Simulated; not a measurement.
# Nb2CCl2 MXene monolayer in a perpendicular field

Wanted: the out-of-plane response of the Nb2CCl2 MXene monolayer. A positive field points along +c.

Main program and level: unnamed code; plane-wave DFT, PBE-D3(BJ), built-in PAW.

### Step 1. Set-up

The cell holds 5 atoms: 2 Cl, 2 Nb and 1 C. Cell: a = 3.151 Å, b = 3.151 Å, c = 42.805 Å, α = 90.0°, β = 90.0°, γ = 120.0°. Vacuum lies along c.

### Step 2. Relaxation

The starting cell is a guess, so the in-plane lattice and the atoms are relaxed first, with the slab cut off from its images along the normal.

input.yaml

```yaml
crystal:
  lattice:
    - [3.150576, 0.0, 0.0]
    - [-1.575288, 2.7284788526, 0.0]
    - [0.0, 0.0, 42.8046325639]
  atoms:
    - { symbol: Cl, position: [0.3333333333, 0.6666666667, 0.431028113] }
    - { symbol: Nb, position: [0.6666666667, 0.3333333333, 0.4709579717] }
    - { symbol: C, position: [0.0, 0.0, 0.5] }
    - { symbol: Nb, position: [0.3333333333, 0.6666666667, 0.5290420283] }
    - { symbol: Cl, position: [0.6666666667, 0.3333333333, 0.568971887] }
  periodic: [true, true, false]
kpoints:
  mp_grid: { grid: [12, 12, 1] }
hamiltonian:
  xc: pbe
  dispersion: d3bj
scf:
  occupations: { method: fermi_dirac, width: 0.05 }
  convergence: { dr2_threshold: 1.0e-09 }
relax:
  f_tol: 0.004
  max_steps: 90
  cell: {}
output:
  write_potential: true
  write_density: true
  volumetric_format: npy
```

Run with:

```
dft run input.yaml --threads 2 --pin off --max-ram 3072MiB --backend cpu --events-out ev --progress --plain --runs-dir out
```

Numbers of over 12 decimals in the logs are rounded to 6 here.

Log:

```text
Warning: relax.cell: scf.convergence.dr2_threshold = 1e-9 eV is looser than the 1.97661789991e-10 eV advised for a relaxation that steers and ends on the stress (1e-10 eV for each atom of the cell: 5, times the square of relax.cell.stress_2d_tol = 0.05 N/m over 15.9 Å (the atoms' height at the walk's start and 5 Å past either face), 3.144e-2 GPa, over a crystal's default 0.05). What an SCF threshold leaves in a stress goes as its square root, and in the free energy as the threshold itself, and one threshold admits the most on a small cell: [figures from the program's tests cut] Set scf.convergence.dr2_threshold to 1.97661789991e-10 eV or tighter. [rest of the remark cut]
Engine: dft, x86_64-unknown-linux-gnu
Pseudopotentials: kind: paw
Pseudopotential: Cl, paw, valence charge 7, recommended cutoff 420 eV (normal), Cl.paw
Pseudopotential: Nb, paw, valence charge 13, recommended cutoff 420 eV (normal), Nb.paw
Pseudopotential: C, paw, valence charge 4, recommended cutoff 420 eV (normal), C.paw
Functional definition: PBE
  parameter kappa = 0.804
  parameter beta = 0.066725
  exchange = pbe_x(kappa = kappa, mu = beta*pi^2/3)
  correlation = pbe_c(beta = beta)
Crystal: 5 atoms, lattice volume = 367.961 Å³
Basis set: ecut = 420 eV, 7103 PW (Γ), exchange–correlation on 48×48×576 points (8 copies of the dense FFT grid, shifted against one another)
Bands: 27, of which v1, the nominal top of the filled ones, is band 22 counted from 1 (21 counted from 0)
Symmetry: 12 space group operations
Space group: P-3m1 (ITA 164), of the structure as read, at distance tolerance 7.2e-5 Å
k-points: 19 of 144
Non-local potential: Cl, projectors of the file, l = 0: 2, l = 1: 2, l = 2: 2
Non-local potential: Nb, projectors of the file, l = 0: 3, l = 1: 2, l = 2: 2, l = 3: 1
Non-local potential: C, projectors of the file, l = 0: 2, l = 1: 2, l = 2: 1
PAW form: soft (Blöchl's): semilocal exchange-correlation on the pseudo side does not see the compensation charge
PAW one-centre angular grid: Cl, 110 points (default); XC on 64 Gauss nodes
PAW one-centre angular grid: Nb, 590 points (default); XC on 64 Gauss nodes
PAW one-centre angular grid: C, 110 points (default); XC on 64 Gauss nodes
Initial density: superposition of atomic densities (neutral atoms: chi_scale 0, normalization atom), corrected by the library's trained network
Initial wavefunctions: pseudopotential atomic-orbital guess
Functional: x = pbe(κ = 0.804, μ = 0.219515), c = pbe(β = 0.066725)
SCF iter   1: F=—  HF=-11520.517770 eV  |F-HF|=—  |Δ(HF+E_count)|=         —  Δρ=3.98e-3  dr2=4.53e-1  ethr=1.77e-3  ⟨swp⟩=15.6  Hψ=4173  notcnv=0
preconditioner: auto → LDOS  [metal: Δε(μ)=0.116 eV  Ē_g=8.738 eV  σ=0.050 eV  W_gap=0.46  n_scr=26 (ndim 8)  ℏωp=10.2 eV  f_vac=0.776  D(μ)=2.96/eV (n_scr^D=16)  β→1.0]
SCF iter   2: F=—  HF=-11520.457286 eV  |F-HF|=—  |Δ(HF+E_count)|=   6.05e-2  Δρ=2.37e-3  dr2=2.16e-2  ethr=1.03e-3  ⟨swp⟩=3.3  Hψ=1044  notcnv=0  defer=1
SCF iter   3: F=—  HF=-11520.454117 eV  |F-HF|=—  |Δ(HF+E_count)|=   3.17e-3  Δρ=1.01e-3  dr2=1.00e-2  ethr=4.91e-5  ⟨swp⟩=3.9  Hψ=1451  notcnv=0  defer=1
SCF iter   4: F=—  HF=-11520.452695 eV  |F-HF|=—  |Δ(HF+E_count)|=   1.42e-3  Δρ=3.49e-4  dr2=1.65e-3  ethr=2.28e-5  ⟨swp⟩=2.5  Hψ=819  notcnv=0  defer=1
SCF iter   5: F=—  HF=-11520.452520 eV  |F-HF|=—  |Δ(HF+E_count)|=   1.76e-4  Δρ=8.55e-5  dr2=9.77e-5  ethr=3.76e-6  ⟨swp⟩=3.5  Hψ=1076  notcnv=0  defer=1
SCF iter   6: F=—  HF=-11520.452530 eV  |F-HF|=—  |Δ(HF+E_count)|=   1.01e-5  Δρ=2.22e-5  dr2=2.29e-6  ethr=2.22e-7  ⟨swp⟩=3.2  Hψ=1034  notcnv=0  defer=1
SCF iter   7: F=—  HF=-11520.452523 eV  |F-HF|=—  |Δ(HF+E_count)|=   6.98e-6  Δρ=6.62e-6  dr2=9.59e-8  ethr=5.21e-9  ⟨swp⟩=3.6  Hψ=1315  notcnv=0  defer=1
SCF iter   8: F=—  HF=-11520.452523 eV  |F-HF|=—  |Δ(HF+E_count)|=   3.64e-7  Δρ=8.43e-7  dr2=1.85e-9  ethr=2.18e-10  ⟨swp⟩=3.6  Hψ=1340  notcnv=0  defer=1
SCF iter   9: F=-11520.452523 eV  HF=-11520.452523 eV  |F-HF|=4.39e-9  |Δ(HF+E_count)|=   1.84e-8  Δρ=2.28e-7  dr2=1.18e-10  ethr=2.27e-12  ⟨swp⟩=12.7  Hψ=4738  notcnv=0
SCF 1 converged in 9 iterations: F = -11520.452523 eV  dr2 = 1.18e-10
  greatest PAW one-centre occupation: 0.998 electrons in one spin orbital (limit 2), on the Nb atom at site 3 (counted from 0), in its partial waves of l = 0
relax step   1: F+E_penalty+E_count = -11520.45252323 eV  Δ(F+E_penalty+E_count) = +0.000e0 eV  max|allowed force component| = 3.553e0 eV/Å  Δτ_max = 0.0000 Å  P = +9.027 N/m  Ω = 367.961 Å³  fix = [c, alpha, beta]  reactions: c +0.000 N/m  (9 SCF iters, accepted)
Crystal: 5 atoms, lattice volume = 389.887 Å³
Basis set: ecut = 420 eV, 7775 PW (Γ), exchange–correlation on 48×48×576 points (8 copies of the dense FFT grid, shifted against one another)
Initial density: handed on by an earlier stage of this run
Initial wavefunctions: those handed on with the density
iter 1 solved again at ethr=5.76e-4 eV; its pass at ethr=3.10e-3 eV (dr2=2.54e-1 eV) is discarded
SCF iter   1: F=—  HF=-11521.146228 eV  |F-HF|=—  |Δ(HF+E_count)|=         —  Δρ=8.93e-3  dr2=2.57e-1  ethr=5.76e-4  ⟨swp⟩=2.0  Hψ=4746  notcnv=0
preconditioner: auto → LDOS  [insulator: Δε(μ)=0.263 eV  Ē_g=8.794 eV  σ=0.050 eV  W_gap=0.73  n_scr=24 (ndim 8)  ℏωp=10.0 eV  f_vac=0.783  D(μ)=1.41/eV (n_scr^D=10)  ε∞_Penn≈2.3  β→1.0]
SCF iter   2: F=—  HF=-11521.149875 eV  |F-HF|=—  |Δ(HF+E_count)|=   3.65e-3  Δρ=4.23e-3  dr2=1.30e-1  ethr=5.76e-4  ⟨swp⟩=3.9  Hψ=1155  notcnv=0
SCF iter   3: F=—  HF=-11521.122935 eV  |F-HF|=—  |Δ(HF+E_count)|=   2.69e-2  Δρ=1.61e-3  dr2=1.63e-2  ethr=2.95e-4  ⟨swp⟩=3.1  Hψ=1224  notcnv=0
SCF iter   4: F=—  HF=-11521.119573 eV  |F-HF|=—  |Δ(HF+E_count)|=   3.36e-3  Δρ=3.51e-4  dr2=6.48e-4  ethr=3.70e-5  ⟨swp⟩=3.1  Hψ=1082  notcnv=0  defer=1
SCF iter   5: F=—  HF=-11521.119613 eV  |F-HF|=—  |Δ(HF+E_count)|=   4.01e-5  Δρ=1.29e-4  dr2=5.42e-5  ethr=1.47e-6  ⟨swp⟩=3.7  Hψ=1224  notcnv=0  defer=1
SCF iter   6: F=—  HF=-11521.119646 eV  |F-HF|=—  |Δ(HF+E_count)|=   3.28e-5  Δρ=3.91e-5  dr2=4.04e-6  ethr=1.23e-7  ⟨swp⟩=3.3  Hψ=1025  notcnv=0  defer=1
SCF iter   7: F=—  HF=-11521.119650 eV  |F-HF|=—  |Δ(HF+E_count)|=   4.25e-6  Δρ=1.07e-5  dr2=3.00e-7  ethr=9.18e-9  ⟨swp⟩=3.3  Hψ=1174  notcnv=0  defer=1
SCF iter   8: F=—  HF=-11521.119651 eV  |F-HF|=—  |Δ(HF+E_count)|=   1.02e-6  Δρ=2.52e-6  dr2=1.69e-8  ethr=6.83e-10  ⟨swp⟩=3.5  Hψ=1229  notcnv=0  defer=1
SCF iter   9: F=-11521.119651 eV  HF=-11521.119651 eV  |F-HF|=1.58e-8  |Δ(HF+E_count)|=   4.21e-8  Δρ=6.65e-7  dr2=9.43e-10  ethr=2.27e-12  ⟨swp⟩=10.9  Hψ=5228  notcnv=0
[...]
SCF iter   4: F=—  HF=-11521.227052 eV  |F-HF|=—  |Δ(HF+E_count)|=   4.86e-4  Δρ=9.47e-5  dr2=3.63e-5  ethr=9.83e-6  ⟨swp⟩=3.1  Hψ=940  notcnv=0
SCF iter   5: F=—  HF=-11521.227053 eV  |F-HF|=—  |Δ(HF+E_count)|=   3.99e-7  Δρ=5.48e-5  dr2=1.02e-5  ethr=8.25e-8  ⟨swp⟩=3.8  Hψ=1330  notcnv=0
SCF iter   6: F=—  HF=-11521.227061 eV  |F-HF|=—  |Δ(HF+E_count)|=   8.43e-6  Δρ=1.42e-5  dr2=1.19e-6  ethr=2.31e-8  ⟨swp⟩=3.0  Hψ=1111  notcnv=0
SCF iter   7: F=—  HF=-11521.227040 eV  |F-HF|=—  |Δ(HF+E_count)|=   2.11e-5  Δρ=5.27e-6  dr2=7.27e-8  ethr=2.71e-9  ⟨swp⟩=3.7  Hψ=1132  notcnv=0
SCF iter   8: F=—  HF=-11521.227040 eV  |F-HF|=—  |Δ(HF+E_count)|=   1.03e-7  Δρ=1.44e-6  dr2=7.56e-9  ethr=1.65e-10  ⟨swp⟩=3.6  Hψ=1250  notcnv=0
SCF iter   9: F=-11521.227040 eV  HF=-11521.227040 eV  |F-HF|=5.99e-9  |Δ(HF+E_count)|=   2.28e-8  Δρ=3.12e-7  dr2=4.42e-10  ethr=2.27e-12  ⟨swp⟩=13.3  Hψ=4735  notcnv=0
SCF 3 converged in 9 iterations: F = -11521.227040 eV  dr2 = 4.42e-10
relax step   3: F+E_penalty+E_count = -11521.22704011 eV  Δ(F+E_penalty+E_count) = -1.074e-1 eV  max|allowed force component| = 2.495e-1 eV/Å  Δτ_max = 0.0480 Å  P = +0.881 N/m  Ω = 397.200 Å³  energy of the carried Pulay correction = -2.967e-3 eV  fix = [c, alpha, beta]  reactions: c +0.000 N/m  (9 SCF iters, accepted)
[...]
relax step   4: F+E_penalty+E_count = -11521.23205242 eV  Δ(F+E_penalty+E_count) = -5.012e-3 eV  max|allowed force component| = 4.199e-2 eV/Å  Δτ_max = 0.0245 Å  P = +0.100 N/m  Ω = 401.780 Å³  energy of the carried Pulay correction = -3.412e-3 eV  fix = [c, alpha, beta]  reactions: c +0.000 N/m  (8 SCF iters, accepted)
[...]
relax step   5: F+E_penalty+E_count = -11521.23230978 eV  Δ(F+E_penalty+E_count) = -2.574e-4 eV  max|allowed force component| = 5.763e-3 eV/Å  Δτ_max = 0.0057 Å  P = +0.031 N/m  Ω = 401.533 Å³  energy of the carried Pulay correction = -3.388e-3 eV  fix = [c, alpha, beta]  reactions: c +0.000 N/m  (7 SCF iters, accepted)
[...]
relax step   6: F+E_penalty+E_count = -11521.23231089 eV  Δ(F+E_penalty+E_count) = -1.108e-6 eV  max|allowed force component| = 5.878e-4 eV/Å  Δτ_max = 0.0007 Å  P = -0.004 N/m  Ω = 401.571 Å³  energy of the carried Pulay correction = -3.391e-3 eV  fix = [c, alpha, beta]  reactions: c -0.000 N/m  (5 SCF iters, accepted)
[...]
relax step   7: F+E_penalty+E_count = -11521.23754568 eV  Δ(F+E_penalty+E_count) = -5.235e-3 eV  max|allowed force component| = 1.488e-3 eV/Å  Δτ_max = 0.0000 Å  P = +0.072 N/m  Ω = 401.571 Å³  fix = [c, alpha, beta]  reactions: c +0.000 N/m  stress off target by 7.18e-2 N/m on what of the cell is left free  SCF on the basis re-selected at this cell (its energy is not comparable with the rows above)  (6 SCF iters)
[...]
relax step   8: F+E_penalty+E_count = -11521.23753631 eV  Δ(F+E_penalty+E_count) = +9.371e-6 eV  max|allowed force component| = 2.261e-3 eV/Å  Δτ_max = 0.0009 Å  P = -0.000 N/m  Ω = 401.844 Å³  energy of the carried Pulay correction = -2.505e-5 eV  fix = [c, alpha, beta]  reactions: c -0.000 N/m  (5 SCF iters, accepted)
iter 1 solved again at ethr=6.61e-8 eV; its pass at ethr=3.10e-3 eV (dr2=2.91e-5 eV) is discarded
SCF iter   1: F=—  HF=-11521.237580 eV  |F-HF|=—  |Δ(HF+E_count)|=         —  Δρ=9.61e-7  dr2=1.78e-9  ethr=6.61e-8  ⟨swp⟩=6.9  Hψ=6814  notcnv=0
eigensolver tolerance schedule: the retry pair's looser diagonalisation over-reported the residual by 16317.94 of it (diagonalisation noise at 0.53 of the residual, at the tolerance the schedule requests for it); recorded, not acted on — ethr = c·dr2/N_el stays at c = 1.0e-1
preconditioner: auto → LDOS  [insulator: Δε(μ)=0.228 eV  Ē_g=8.586 eV  σ=0.050 eV  W_gap=0.59  n_scr=24 (ndim 8)  ℏωp=9.8 eV  f_vac=0.783  D(μ)=1.23/eV (n_scr^D=10)  ε∞_Penn≈2.3  β→1.0]
SCF iter   2: F=—  HF=-11521.237557 eV  |F-HF|=—  |Δ(HF+E_count)|=   2.30e-5  Δρ=8.49e-7  dr2=3.04e-9  ethr=4.05e-12  ⟨swp⟩=7.1  Hψ=2429  notcnv=0
SCF iter   3: F=-11521.237557 eV  HF=-11521.237557 eV  |F-HF|=9.57e-10  |Δ(HF+E_count)|=   3.65e-9  Δρ=2.82e-7  dr2=1.57e-10  ethr=2.27e-12  ⟨swp⟩=16.2  Hψ=5546  notcnv=0
SCF 9 converged in 3 iterations: F = -11521.237557 eV  dr2 = 1.57e-10
relax step   9: F+E_penalty+E_count = -11521.23755724 eV  Δ(F+E_penalty+E_count) = -2.093e-5 eV  max|allowed force component| = 2.255e-3 eV/Å  Δτ_max = 0.0000 Å  P = +0.000 N/m  Ω = 401.844 Å³  fix = [c, alpha, beta]  reactions: c +0.000 N/m  stress off target by 5.53e-5 N/m on what of the cell is left free  SCF on the basis re-selected at this cell (its energy is not comparable with the rows above)  (3 SCF iters)
basis re-selected at this cell: Δ(F+E_penalty+E_count) = -2.093e-5 eV, ΔP = +0.000 N/m vs the last step (what re-selecting the basis moved, of the pressure what is left beyond the Pulay correction that the steps carried, after the strain that the cell walked since its last selection, with what the two solves' SCF thresholds leave and, on support functions, any second-order correction that the steps lacked; it is no m [...]
SCF converged after 3 iterations
Free energy (F): -11521.237557 eV
Harris-Foulkes:  -11521.237557 eV  (|F-HF|=9.57e-10)
Internal energy: -11521.227636 eV  (E = F + TS)
E sigma→0 (E₀):  -11521.232597 eV
Entropy (-TS):   -0.009921 eV (-1.984 meV/atom)
Fermi energy:    -4.099362 eV
--- Per-component energies (eV) ---
  E_band       = -984.027506
  E_kinetic    = 1204.054644
  E_local      = -161189.339726  (includes V_loc(G=0)·N_el)
  E_nonlocal   = 321.868074
  E_hartree    = 79812.985300
  E_xc         = -615.673955
  E_vxc        = -732.754872  (∫ρ·V_xc dr)
  E_paw        = -7563.556557  (= ΣΔE_a)
  E_vpaw       = -213.825936  (= ΣTr[D̂ρ^β])
  E_aug_tail   = 0.000197  (compensation charges beyond the density's cutoff)
  E_ewald      = 76510.111742
  E_disp       = -1.677355  (pairwise vdW)
  E_smearing   = -0.009921  (= −TS)
  E_closure    = 0.000000  (closes the sum)
  Σ components = -11521.237557   (vs F -11521.237557, Δ=0.00e0)
--- Forces (eV/Å), atoms counted from 1 ---
  atom   1  Cl     0.00000000     0.00000000    -0.00034874
  atom   2  Nb    -0.00000000    -0.00000000     0.00225467
  atom   3  C      0.00000000    -0.00000000     0.00000000
  atom   4  Nb    -0.00000000     0.00000000    -0.00225467
  atom   5  Cl     0.00000000    -0.00000000     0.00034874
  max |Σ_I F_I| component: 2.78e-17 eV/Å
--- 2D stress c σ (N/m, compression-positive) ---
        0.000055      -0.000000       0.000000
       -0.000000       0.000055       0.000000
        0.000000       0.000000       0.000000
  P = ½ c Tr σ = 0.0001 N/m
--- Band table (eV; the first three rows and the last of 19) ---
  k-point 0: bands = [... 18 lower, -7.3126, -7.3126, -5.8025, -5.8025, -4.5716, -3.1674, -3.1674, -2.6356, ... 1 higher]
  k-point 1: bands = [... 18 lower, -7.7546, -7.4717, -5.8904, -5.6207, -4.5419, -3.3728, -3.1452, -2.6573, ... 1 higher]
  k-point 2: bands = [... 18 lower, -8.3482, -7.7520, -6.2720, -5.1957, -4.4566, -3.5447, -3.0655, -2.5827, ... 1 higher]
  k-point 18: bands = [... 18 lower, -8.9368, -8.2080, -4.9939, -4.6600, -4.6600, -2.4580, -2.2819, -2.2819, ... 1 higher]
  the weakly bound empty levels are not read free of the cell's end (no_gap_told)
--- Relaxed structure (7 steps of the walk, 7 accepted, 2 SCFs on fresh bases) ---
  F+E_penalty+E_count = -11521.23755724 eV   max|allowed force component| = 2.255e-3 eV/Å   (the final SCF, on the basis selected at the relaxed cell)
  cell:  # Å, volume = 401.8442 Å³
    - [3.292442, 0, 0]
    - [-1.646221, 2.851339, 0]
    - [0, 0, 42.8046325639]
  atoms:
    - { symbol: Cl, position: [0.333333, 0.666667, 0.432712] }
    - { symbol: Nb, position: [0.666667, 0.333333, 0.474719] }
    - { symbol: C, position: [0, 0, 0.5] }
    - { symbol: Nb, position: [0.333333, 0.666667, 0.525281] }
    - { symbol: Cl, position: [0.666667, 0.333333, 0.567288] }
```

It took 1.8 min on 2 threads of Intel Xeon at 2.70GHz, shared host; peak memory 0.72 GiB.

The steps of the relaxation:

```tsv
step	energy less that of the first step (eV)	largest force component (eV/Å)	volume (Å³)
1	0.0000	3.5535	367.96
2	-0.6671	1.7863	389.89
3	-0.7745	0.2495	397.20
4	-0.7795	0.0420	401.78
5	-0.7798	0.0058	401.53
6	-0.7798	0.0006	401.57
7*	-0.7850	0.0015	401.57
8	-0.7850	0.0023	401.84
9*	-0.7850	0.0023	401.84
```

Relaxation steps marked * repeat the geometry before them on a plane-wave basis chosen anew for their cell, so energy and pressure can jump there.

Forces are held to the 12 operations that the run works with; a distortion that breaks them can't arise in this run.

```tsv
cell as run	before	after	change
a (Å)	3.151	3.292	+4.5 %
b (Å)	3.151	3.292	+4.5 %
```

The atoms that moved most (Å, along periodic axes as changes of fractional coordinates times the final cell, across vacuum about the mean position):

```tsv
atom	dx	dy	dz	length
Nb2	0.000	0.000	0.161	0.161
Nb4	0.000	0.000	-0.161	0.161
Cl1	0.000	0.000	0.072	0.072
Cl5	0.000	0.000	-0.072	0.072
```

The relaxed structure:

```cif
data_structure
_symmetry_space_group_name_H-M 'P 1'
_symmetry_Int_Tables_number 1
_cell_length_a 3.2924
_cell_length_b 3.2924
_cell_length_c 42.8046
_cell_angle_alpha 90.000
_cell_angle_beta 90.000
_cell_angle_gamma 120.000
_cell_volume 401.84
loop_
_atom_site_label
_atom_site_type_symbol
_atom_site_fract_x
_atom_site_fract_y
_atom_site_fract_z
_atom_site_occupancy
Cl1 Cl 0.33333 0.66667 0.43271 1
Nb2 Nb 0.66667 0.33333 0.47472 1
C3 C 0.00000 0.00000 0.50000 1
Nb4 Nb 0.33333 0.66667 0.52528 1
Cl5 Cl 0.66667 0.33333 0.56729 1
```

This step gave:

* energy at zero smearing: -11521.2326 eV

The lattice constant a goes from 3.151 to 3.292 Å.

[end of part 1 of 2]

[Logs are printed without paths, hosts, clocks, repeated set-up lines and the standing remarks that a program may print on its own settings, such as how far it seeks lower states.]

[Hosts, paths, dates, database ids (printed as entryN), source tags and the programs' standing remarks are cut or masked in the printed files.]

[Maps of the electrostatic potential energy from the program leave out the sawtooth potential of an applied field or a dipole correction, so their vacuum need not be flat; planar profiles and work functions include it.]
